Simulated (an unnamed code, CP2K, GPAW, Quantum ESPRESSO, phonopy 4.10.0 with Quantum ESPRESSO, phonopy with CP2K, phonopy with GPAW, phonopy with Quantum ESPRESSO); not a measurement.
## CaAgH3 (Pm-3m): zone-centre modes from displaced atoms

Wanted: relaxed cell and Γ modes of CaAgH3 (Pm-3m), from more than one program.

Program: Quantum ESPRESSO 7.5. Level of theory: DFT LDA, scalar-relativistic, plane waves, JTH PAW pseudopotentials (first level). Results are calculated unless marked as measured.

The structure was built from a prototype and need not be the compound's stable phase.

**1. The starting structure**

Symmetry: Pm-3m, No. 221, cubic system. Conventional cell: a = 4.656 Å, b = 4.656 Å, c = 4.656 Å, α = 90.00°, β = 90.00°, γ = 90.00°. Nearest to Ag lie 12 H at 3.29 Å. Ca has 6 H at 2.33 Å nearest. H has 2 Ca at 2.33 Å nearest. Farther neighbours are not listed.

Structure file:

```cif
data_structure
_symmetry_space_group_name_H-M 'Pm-3m'
_symmetry_Int_Tables_number 221
_cell_length_a 4.6560
_cell_length_b 4.6560
_cell_length_c 4.6560
_cell_angle_alpha 90.000
_cell_angle_beta 90.000
_cell_angle_gamma 90.000
_cell_volume 100.93
loop_
_atom_site_label
_atom_site_type_symbol
_atom_site_symmetry_multiplicity
_atom_site_Wyckoff_symbol
_atom_site_fract_x
_atom_site_fract_y
_atom_site_fract_z
_atom_site_occupancy
Ag1 Ag 1 a 0.00000 0.00000 0.00000 1
Ca1 Ca 1 b 0.50000 0.50000 0.50000 1
H1 H 3 c 0.50000 0.50000 0.00000 1
```

**2. A probe with smearing**

A cheap run with smearing and empty bands tells whether the crystal has a gap, which sets the smearing width and the k meshes later on.

This step: DFT LDA, scalar-relativistic, plane waves, PAW; PAW set soft_1 (unnamed code).

Contents of input.yaml:

```yaml
crystal:
  lattice:
    - [4.656, 0.0, 0.0]
    - [0.0, 4.656, 0.0]
    - [0.0, 0.0, 4.656]
  atoms:
    - { symbol: Ag, position: [0.0, 0.0, 0.0] }
    - { symbol: Ca, position: [0.5, 0.5, 0.5] }
    - { symbol: H, position: [0.5, 0.5, 0.0] }
    - { symbol: H, position: [0.5, 0.0, 0.5] }
    - { symbol: H, position: [0.0, 0.5, 0.5] }
kpoints:
  mp_grid: { grid: [4, 4, 4] }
hamiltonian:
  xc: lda
  pseudopotentials: { kind: paw, paw: { folder: soft_1 }, xc_functional: pbe }
scf:
  occupations: { method: gaussian, width: 0.1 }
output:
  forces: true
  stress: true
  eigenvalues: true
```

Launch:

```sh
$ dft run input.yaml --threads 4 --pin off --max-ram 9216MiB --backend cpu --events-out ev --progress --plain --runs-dir out
```

Numbers of over 12 decimals in the logs are rounded to 6 here.

Log:

```text
Engine: dft, aarch64-unknown-linux-gnu
Pseudopotentials: kind: paw
Pseudopotential: Ag, paw, valence charge 19, recommended cutoff 420 eV (normal), soft_1/Ag.paw
Pseudopotential: Ca, paw, valence charge 10, recommended cutoff 420 eV (normal), soft_1/Ca.paw
Pseudopotential: H, paw, valence charge 1, recommended cutoff 420 eV (normal), soft_1/H.paw
Functional definition: SPW92
  exchange = slater_x
  correlation = pw_c
Crystal: 5 atoms, lattice volume = 100.934 Å³
Basis set: ecut = 420 eV, 1935 PW (Γ)
Bands: 21, of which v1, the nominal top of the filled ones, is band 16 counted from 1 (15 counted from 0)
Symmetry: 48 space group operations
Space group: Pm-3m (ITA 221), of the structure as read, at distance tolerance 4.7e-5 Å
k-points: 10 of 64
Non-local potential: Ag, projectors of the file, l = 0: 3, l = 1: 2, l = 2: 2, l = 3: 1
Non-local potential: Ca, projectors of the file, l = 0: 3, l = 1: 2, l = 2: 2
[...]
--- Forces (eV/Å), atoms counted from 1 ---
  atom   1  Ag    -0.00000000     0.00000000     0.00000000
  atom   2  Ca     0.00000000     0.00000000     0.00000000
  atom   3  H      0.00000000    -0.00000000    -0.00000000
  atom   4  H      0.00000000    -0.00000000     0.00000000
  atom   5  H      0.00000000     0.00000000     0.00000000
  max |Σ_I F_I| component: 3.56e-29 eV/Å
--- Stress (GPa, compression-positive) ---
       -7.592647       0.000000       0.000000
       -0.000000      -7.592647       0.000000
        0.000000       0.000000      -7.592647
  P = ⅓ Tr σ = -7.5926 GPa (-75.926 kbar)
--- Band table (eV; the first three rows and the last of 10) ---
  k-point 0: bands = [... 12 lower, -0.9513, -0.9513, 1.3793, 1.3793, 4.6923, 6.7168, 6.7168, 6.7168, ... 1 higher]
  k-point 1: bands = [... 12 lower, -0.9713, -0.9480, 1.0759, 1.3572, 4.0150, 6.3725, 6.3725, 7.3932, ... 1 higher]
  k-point 2: bands = [... 12 lower, -0.9447, -0.5495, 0.1283, 1.3340, 4.0935, 6.1675, 6.1675, 7.0809, ... 1 higher]
  k-point 9: bands = [... 12 lower, -0.8858, 1.6975, 1.6975, 1.6975, 3.3156, 4.2660, 4.2660, 4.2660, ... 1 higher]
[key lines of the parts left out:]
SCF converged after 12 iterations
Free energy (F): -9274.928704 eV
Fermi energy:    1.871151 eV
```

Run time: 0.74 s. Hardware: 4 threads of Arm Neoverse V1, shared host; peak memory 0.32 GiB.

Numbers from this step:

```
pressure          : -7.593 GPa
volume per atom   : 20.19 Å³
gap on the k-mesh : 0.3474 eV
```

A gap of 0.35 eV opens on this mesh, so the crystal is taken as an insulator; the start stands at -7.6 GPa.

**3. Relaxing the cell, Quantum ESPRESSO LDA**

A level has its own equilibrium cell, which is sought here; levels that aren't relaxed below take the first one's cell. Plane waves with JTH PAW potentials: the basis doesn't move with the atoms and converges with the cutoff.

This step: DFT LDA, scalar-relativistic, plane waves, JTH PAW pseudopotentials (Quantum ESPRESSO 7.5).

Contents of relax.py:

```python
import os
import numpy as np
from ase.io import read, write
from ase.calculators.espresso import Espresso, EspressoProfile
from ase.constraints import FixSymmetry
from ase.optimize import BFGS
from ase.filters import FrechetCellFilter

def calculator(label):
    return Espresso(profile=EspressoProfile(command='mpirun -n 4 pw.x -nk 4', pseudo_dir=os.path.abspath('pseudo')), directory=label,
                    pseudopotentials={'Ag': 'Ag.upf', 'Ca': 'Ca.upf', 'H': 'H.upf'}, kpts=(6, 6, 6),
                    input_data=dict(ecutwfc=54.0, ecutrho=270.0, occupations='smearing', smearing='gaussian', degauss=0.002, conv_thr=1e-10,
                                    mixing_beta=0.7, electron_maxstep=200, tprnfor=True, tstress=True, disk_io='none'))

atoms = read('POSCAR')
atoms.set_constraint(FixSymmetry(atoms, symprec=1e-3))
atoms.calc = calculator('relax')
opt = BFGS(FrechetCellFilter(atoms), trajectory='relax.traj')
if not opt.run(fmax=0.002, steps=80):
    raise RuntimeError('relaxation not converged')
print('cell', atoms.cell.cellpar().round(4), 'volume per atom', round(atoms.get_volume() / len(atoms), 4))
```

Contents of POSCAR:

```
Ag Ca H 
 1.0000000000000000
     4.6559999999999997    0.0000000000000000    0.0000000000000000
     0.0000000000000000    4.6559999999999997    0.0000000000000000
     0.0000000000000000    0.0000000000000000    4.6559999999999997
 Ag  Ca  H  
   1   1   3
Direct
  0.0000000000000000  0.0000000000000000  0.0000000000000000
  0.5000000000000000  0.5000000000000000  0.5000000000000000
  0.5000000000000000  0.5000000000000000  0.0000000000000000
  0.5000000000000000  0.0000000000000000  0.5000000000000000
  0.0000000000000000  0.5000000000000000  0.5000000000000000
```

Launch:

```sh
$ python relax.py
```

Log:

```text
[clock times left out]
Step          Energy          fmax
BFGS:    0    -6516.581941        0.961563
BFGS:    1    -6516.621219        0.950876
BFGS:    2    -6517.137008        0.766577
BFGS:    3    -6517.527240        0.532123
BFGS:    4    -6517.763279        0.245652
BFGS:    5    -6517.810231        0.066776
BFGS:    6    -6517.813944        0.005169
BFGS:    7    -6517.813941        0.000142
cell [ 4.0065  4.0065  4.0065 90.     90.     90.    ] volume per atom 12.8623
```

Relaxation path:

```csv
step,energy less that of the first step (eV),volume (Å³)
1,0.0000,100.93
2,-0.0393,100.11
3,-0.5551,88.79
4,-0.9453,78.75
5,-1.1813,69.84
6,-1.2283,63.01
7,-1.2320,64.41
8,-1.2320,64.31
```

```csv
cell as run,before,after,change
a (Å),4.656,4.006,-14.0 %
b (Å),4.656,4.006,-14.0 %
c (Å),4.656,4.006,-14.0 %
volume (Å³/atom),20.19,12.86,-36.3 %
```

Final coordinates:

```cif
data_structure
_symmetry_space_group_name_H-M 'P 1'
_symmetry_Int_Tables_number 1
_cell_length_a 4.0065
_cell_length_b 4.0065
_cell_length_c 4.0065
_cell_angle_alpha 90.000
_cell_angle_beta 90.000
_cell_angle_gamma 90.000
_cell_volume 64.31
loop_
_atom_site_label
_atom_site_type_symbol
_atom_site_fract_x
_atom_site_fract_y
_atom_site_fract_z
_atom_site_occupancy
Ag1 Ag 0.00000 0.00000 0.00000 1
Ca2 Ca 0.50000 0.50000 0.50000 1
H3 H 0.50000 0.50000 0.00000 1
H4 H 0.50000 0.00000 0.50000 1
H5 H 0.00000 0.50000 0.50000 1
```

Worked out from the results:

```yaml
volume_per_atom: 12.86 Å³
```

The cutoff is raised for this step, since the stress converges more slowly than the forces and a low one would shrink the cell.

**4. Forces on displaced atoms, Quantum ESPRESSO LDA (own cell)**

At the zone centre all cells move alike, so single atoms of the unit cell are moved, by 0.02 Å along the few directions that symmetry leaves unlike.

Contents of forces.py:

```python
import os
import numpy as np
from ase.io import read, write
from ase.calculators.espresso import Espresso, EspressoProfile
from glob import glob

def calculator(label):
    return Espresso(profile=EspressoProfile(command='mpirun -n 4 pw.x -nk 4', pseudo_dir=os.path.abspath('pseudo')), directory=label,
                    pseudopotentials={'Ag': 'Ag.upf', 'Ca': 'Ca.upf', 'H': 'H.upf'}, kpts=(6, 6, 6),
                    input_data=dict(ecutwfc=40.0, ecutrho=200.0, occupations='smearing', smearing='gaussian', degauss=0.002, conv_thr=1e-10,
                                    mixing_beta=0.7, electron_maxstep=200, tprnfor=True, tstress=False, disk_io='none'))

forces = []
for name in sorted(glob('POSCAR-*')):
    atoms = read(name, format='vasp')
    atoms.calc = calculator(name.replace('POSCAR', 'disp'))
    forces.append(atoms.get_forces())
    print(name, 'energy', round(atoms.get_potential_energy(), 6), 'eV  largest force', round(float(abs(forces[-1]).max()), 5), 'eV/A', flush=True)
np.save('forces.npy', np.array(forces))
```

Contents of POSCAR:

```
Ag Ca H 
 1.0000000000000000
     4.0064813999999984    0.0000000000000000    0.0000000000000000
     0.0000000000000000    4.0064813999999984    0.0000000000000000
     0.0000000000000000    0.0000000000000000    4.0064813999999984
 Ag  Ca  H  
   1   1   3
Direct
  0.0000000000000000  0.0000000000000000  0.0000000000000000
  0.5000000000000000  0.5000000000000000  0.5000000000000000
  0.5000000000000000  0.5000000000000000  0.0000000000000000
  0.5000000000000000  0.0000000000000000  0.5000000000000000
  0.0000000000000000  0.5000000000000000  0.5000000000000000
```

Contents of displace.py:

```python
import phonopy
from phonopy.interface.calculator import read_crystal_structure, write_supercells_with_displacements

cell, info = read_crystal_structure('POSCAR', interface_mode='vasp')
ph = phonopy.Phonopy(cell, supercell_matrix=[1, 1, 1], primitive_matrix='P')
ph.generate_displacements(distance=0.02)
write_supercells_with_displacements('vasp', ph.supercell, ph.supercells_with_displacements)
ph.save('phonopy_disp.yaml')
print(len(ph.supercells_with_displacements), 'displaced supercells of', len(ph.supercell), 'atoms')
```

Launch:

```sh
$ python displace.py
$ python forces.py
```

Log:

```text
POSCAR-001 energy -6517.79638 eV  largest force 0.02662 eV/A
POSCAR-002 energy -6517.793919 eV  largest force 0.22003 eV/A
POSCAR-003 energy -6517.795206 eV  largest force 0.14892 eV/A
```

The largest force components lie between 0.027 and 0.22 eV/Å. The forces are taken at 40 Ry, well under the cutoff of the relaxation, so they carry a larger basis error.

**5. Force constants by phonopy, Quantum ESPRESSO LDA (own cell)**

Forces over shifts give the constants, symmetry fills in the rest, and the drift of the forces is removed so that the acoustic modes vanish at Γ.

Contents of phonons.py:

```python
import numpy as np
import phonopy

ph = phonopy.load('phonopy_disp.yaml', produce_fc=False, is_nac=False)
f = np.load('forces.npy')
ph.forces = f - f.mean(axis=1, keepdims=True)
ph.produce_force_constants()
ph.symmetrize_force_constants()
ph.run_qpoints([[0, 0, 0]])
print('THz', np.round(ph.qpoints.frequencies[0], 3))
ph.set_irreps([0, 0, 0], degeneracy_tolerance=0.05)
ph.show_irreps()
```

Launch:

```sh
$ python phonons.py
```

Log:

```text
THz [-18.683 -18.683 -18.683 -18.305 -18.305 -18.305  -0.      0.      0.
   3.26    3.26    3.26   51.122  51.122  51.122]

-------------------------------
  Irreducible representations
-------------------------------
q-point: [0. 0. 0.]
Point group: m-3m
Point group at q-point: m-3m

Original rotation matrices:

     1         2         3         4         5         6
 --------  --------  --------  --------  --------  --------
  1  0  0  -1  0  0   0 -1  0   0  1  0  -1  0  0   1  0  0
  0  1  0   0 -1  0   1  0  0  -1  0  0   0 -1  0   0  1  0
  0  0  1   0  0 -1   0  0  1   0  0 -1   0  0  1   0  0 -1

     7         8         9        10        11        12
 --------  --------  --------  --------  --------  --------
  0  1  0   0 -1  0   1  0  0  -1  0  0   0 -1  0   0  1  0
 -1  0  0   1  0  0   0 -1  0   0  1  0  -1  0  0   1  0  0
  0  0  1   0  0 -1   0  0 -1   0  0  1   0  0 -1   0  0  1

    13        14        15        16        17        18
 --------  --------  --------  --------  --------  --------
 -1  0  0   1  0  0   0  1  0   0 -1  0   0  0  1   0  0 -1
  0  1  0   0 -1  0   1  0  0  -1  0  0   1  0  0  -1  0  0
  0  0 -1   0  0  1   0  0 -1   0  0  1   0  1  0   0 -1  0

    19        20        21        22        23        24
 --------  --------  --------  --------  --------  --------
  0  0  1   0  0 -1   0  0  1   0  0 -1   0  0  1   0  0 -1
  0 -1  0   0  1  0  -1  0  0   1  0  0   0  1  0   0 -1  0
  1  0  0  -1  0  0   0 -1  0   0  1  0  -1  0  0   1  0  0

    25        26        27        28        29        30
 --------  --------  --------  --------  --------  --------
  0  0 -1   0  0  1   0  0 -1   0  0  1   0  0 -1   0  0  1
  1  0  0  -1  0  0   0 -1  0   0  1  0  -1  0  0   1  0  0
  0 -1  0   0  1  0  -1  0  0   1  0  0   0  1  0   0 -1  0

    31        32        33        34        35        36
 --------  --------  --------  --------  --------  --------
  0  0 -1   0  0  1   0  1  0   0 -1  0   1  0  0  -1  0  0
[...]
37        38        39        40        41        42
 --------  --------  --------  --------  --------  --------
[...]
43        44        45        46        47        48
 --------  --------  --------  --------  --------  --------
[...]
Transformation matrix:

 1.000  0.000  0.000
 0.000  1.000  0.000
 0.000  0.000  1.000

Rotation matrices after transformation matrix:

     E         i        C4        S4       C4^2       sgh
 --------  --------  --------  --------  --------  --------
[...]
C4        S4       C4^2       sgh       C2        sgd
 --------  --------  --------  --------  --------  --------
[...]
C4^2       sgh       C2        sgd       C3        S6
 --------  --------  --------  --------  --------  --------
[...]
C2        sgd       C3        S6        C4        S4
 --------  --------  --------  --------  --------  --------
[...]
C3        S6        C2        sgd       C3        S6
 --------  --------  --------  --------  --------  --------
[...]
C4        S4        C3        S6        C4        S4
 --------  --------  --------  --------  --------  --------
[...]
0  1  0   0 -1  0   0  0  1   0  0 -1   0  0  1   0  0 -1
  1  0  0  -1  0  0   1  0  0  -1  0  0   0 -1  0   0  1  0

    C3        S6        C2        sgd       C3        S6
 --------  --------  --------  --------  --------  --------
  0 -1  0   0  1  0  -1  0  0   1  0  0   0 -1  0   0  1  0
  0  0  1   0  0 -1   0  0  1   0  0 -1   0  0 -1   0  0  1
 -1  0  0   1  0  0   0  1  0   0 -1  0   1  0  0  -1  0  0

    C2        sgd       C3        S6        C4        S4
 --------  --------  --------  --------  --------  --------
 -1  0  0   1  0  0   0  1  0   0 -1  0   1  0  0  -1  0  0
  0  0 -1   0  0  1   0  0 -1   0  0  1   0  0 -1   0  0  1
  0 -1  0   0  1  0  -1  0  0   1  0  0   0  1  0   0 -1  0

Character table:

  1 ( -18.683): T2u
    ( 3,   0.0) ( 3, 180.0) ( 1, 180.0) ( 1,   0.0) ( 1, 180.0) ( 1,   0.0)
    ( 1, 180.0) ( 1,   0.0) ( 1, 180.0) ( 1,   0.0) ( 1,   0.0) ( 1, 180.0)
    ( 1, 180.0) ( 1,   0.0) ( 1,   0.0) ( 1, 180.0) ( 0,   0.0) ( 0,   0.0)
    ( 1,   0.0) ( 1, 180.0) ( 0,   0.0) ( 0,   0.0) ( 1, 180.0) ( 1,   0.0)
    ( 0,   0.0) ( 0,   0.0) ( 1,   0.0) ( 1, 180.0) ( 0,   0.0) ( 0,   0.0)
    ( 1, 180.0) ( 1,   0.0) ( 0,   0.0) ( 0,   0.0) ( 1, 180.0) ( 1,   0.0)
    ( 0,   0.0) ( 0,   0.0) ( 1,   0.0) ( 1, 180.0) ( 0,   0.0) ( 0,   0.0)
    ( 1,   0.0) ( 1, 180.0) ( 0,   0.0) ( 0,   0.0) ( 1, 180.0) ( 1,   0.0)

  4 ( -18.305): T1u
    ( 3,   0.0) ( 3, 180.0) ( 1,   0.0) ( 1, 180.0) ( 1, 180.0) ( 1,   0.0)
    ( 1,   0.0) ( 1, 180.0) ( 1, 180.0) ( 1,   0.0) ( 1, 180.0) ( 1,   0.0)
    ( 1, 180.0) ( 1,   0.0) ( 1, 180.0) ( 1,   0.0) ( 0,   0.0) ( 0,   0.0)
    ( 1, 180.0) ( 1,   0.0) ( 0,   0.0) ( 0,   0.0) ( 1,   0.0) ( 1, 180.0)
    ( 0,   0.0) ( 0,   0.0) ( 1, 180.0) ( 1,   0.0) ( 0,   0.0) ( 0,   0.0)
    ( 1,   0.0) ( 1, 180.0) ( 0,   0.0) ( 0,   0.0) ( 1,   0.0) ( 1, 180.0)
    ( 0,   0.0) ( 0,   0.0) ( 1, 180.0) ( 1,   0.0) ( 0,   0.0) ( 0,   0.0)
    ( 1, 180.0) ( 1,   0.0) ( 0,   0.0) ( 0,   0.0) ( 1,   0.0) ( 1, 180.0)

  7 (  -0.000): T1u
[...]
10 (   3.260): T1u
[...]
13 (  51.122): T1u
    ( 3,   0.0) ( 3, 180.0) ( 1,   0.0) ( 1, 180.0) ( 1, 180.0) ( 1,   0.0)
    ( 1,   0.0) ( 1, 180.0) ( 1, 180.0) ( 1,   0.0) ( 1, 180.0) ( 1,   0.0)
    ( 1, 180.0) ( 1,   0.0) ( 1, 180.0) ( 1,   0.0) ( 0,   0.0) ( 0,   0.0)
    ( 1, 180.0) ( 1,   0.0) ( 0,   0.0) ( 0,   0.0) ( 1,   0.0) ( 1, 180.0)
    ( 0,   0.0) ( 0,   0.0) ( 1, 180.0) ( 1,   0.0) ( 0,   0.0) ( 0,   0.0)
    ( 1,   0.0) ( 1, 180.0) ( 0,   0.0) ( 0,   0.0) ( 1,   0.0) ( 1, 180.0)
    ( 0,   0.0) ( 0,   0.0) ( 1, 180.0) ( 1,   0.0) ( 0,   0.0) ( 0,   0.0)
    ( 1, 180.0) ( 1,   0.0) ( 0,   0.0) ( 0,   0.0) ( 1,   0.0) ( 1, 180.0)
```

Worked out from the results:

| Property | Result |
| --- | --- |
| highest optical zone-centre mode (no LO-TO term) | 1705 cm⁻¹ |
| lowest optical zone-centre mode | -623.2 cm⁻¹ |

No LO-TO term; unit eigenvectors of the mass-weighted matrix. Modes at Γ, with each element's share of the kinetic energy (negative means imaginary):

```csv
mode,frequency (cm⁻¹),symmetry,Ag %,Ca %,H %
1,-623.2,T2u,0,0,100
2,-623.2,T2u,0,0,100
3,-623.2,T2u,0,0,100
4,-610.6,T1u,2,0,98
5,-610.6,T1u,2,0,98
6,-610.6,T1u,2,0,98
7,0.0,T1u,71,27,2
8,0.0,T1u,71,27,2
9,0.0,T1u,71,27,2
10,108.8,T1u,27,71,2
11,108.8,T1u,27,71,2
12,108.8,T1u,27,71,2
13,1705.3,T1u,0,2,98
14,1705.3,T1u,0,2,98
15,1705.3,T1u,0,2,98
```

Displacements in mode 3 (-623.2 cm⁻¹), the largest set to 1:
```
Ag1  0.00  0.00  0.00
Ca2  0.00  0.00  0.00
H3   0.04 -0.33  0.00
H4  -0.04  0.00 -1.00
H5   0.00  0.33  1.00
```

Displacements in mode 5 (-610.6 cm⁻¹), the largest set to 1:
```
Ag1  0.00 -0.02 -0.01
Ca2  0.00  0.00  0.00
H3   0.00  1.00  0.02
H4   0.00  0.02  0.83
H5   0.00  1.00  0.83
```

The lowest optical mode at Γ is imaginary, 623i cm⁻¹.

**6. Relaxing the cell, GPAW LDA**

A level has its own equilibrium cell, which is sought here; levels that aren't relaxed below take the first one's cell. Plane waves don't move with the atoms and converge with the cutoff; the PAW setups add fixed atomic parts.

This step: DFT LDA, scalar-relativistic, plane waves, GPAW PAW setups (GPAW 26.7.0).

Contents of relax.py:

```python
import os
import numpy as np
from ase.io import read, write
from gpaw import GPAW, PW, FermiDirac
from ase.constraints import FixSymmetry
from ase.optimize import BFGS
from ase.filters import FrechetCellFilter

def calculator(label):
    return GPAW(mode=PW(850), xc='LDA', kpts={'size': (8, 8, 8), 'gamma': True}, occupations=FermiDirac(0.01),
                convergence={'forces': 1e-4, 'density': 1e-7}, maxiter=200, txt=label + '.txt')

atoms = read('POSCAR')
atoms.set_constraint(FixSymmetry(atoms, symprec=1e-3))
atoms.calc = calculator('relax')
opt = BFGS(FrechetCellFilter(atoms), trajectory='relax.traj')
if not opt.run(fmax=0.002, steps=80):
    raise RuntimeError('relaxation not converged')
print('cell', atoms.cell.cellpar().round(4), 'volume per atom', round(atoms.get_volume() / len(atoms), 4))
```

POSCAR is that of step 4.

Launch:

```sh
$ mpirun -n 4 gpaw python relax.py
```

Log:

```text
[clock times left out]
Step          Energy          fmax
BFGS:    0      -15.203313        0.026750
BFGS:    1      -15.203344        0.026016
BFGS:    2      -15.203912        0.000497
cell [ 4.0177  4.0177  4.0177 90.     90.     90.    ] volume per atom 12.9702
cell [ 4.0177  4.0177  4.0177 90.     90.     90.    ] volume per atom 12.9702
cell [ 4.0177  4.0177  4.0177 90.     90.     90.    ] volume per atom 12.9702
cell [ 4.0177  4.0177  4.0177 90.     90.     90.    ] volume per atom 12.9702
```

Hardware: 4 MPI ranks.

Relaxation path:

```csv
step,energy less that of the first step (eV),volume (Å³)
1,0.0000,64.31
2,0.0000,64.33
3,-0.0006,64.85
```

```csv
"conventional cell, symmetrised",before,after,change
a (Å),4.006,4.018,+0.3 %
b (Å),4.006,4.018,+0.3 %
c (Å),4.006,4.018,+0.3 %
volume (Å³/atom),12.86,12.97,+0.8 %
```

The relaxed structure:

```
CELL_PARAMETERS angstrom
4.01766 0.00000 0.00000
0.00000 4.01766 0.00000
0.00000 0.00000 4.01766
ATOMIC_POSITIONS crystal
Ag 0.00000 0.00000 0.00000
Ca 0.50000 0.50000 0.50000
H 0.50000 0.50000 0.00000
H 0.50000 0.00000 0.50000
H 0.00000 0.50000 0.50000
```

Numbers from this step:

| Property | Result |
| --- | --- |
| volume per atom | 12.97 Å³ |

Its volume is 0.8 % above that of the first level. The cutoff is raised for this step, since the stress converges more slowly than the forces and a low one would shrink the cell.

(Part 1 of 2 ends here.)

[Host names and launcher messages were left out of these logs when they were recorded.]

[Logs are printed without paths, hosts, clocks, repeated set-up lines and the standing remarks that a program may print on its own settings, such as how far it seeks lower states.]

[Hosts, paths, dates, database ids (printed as entryN), source tags and the programs' standing remarks are cut or masked in the printed files.]
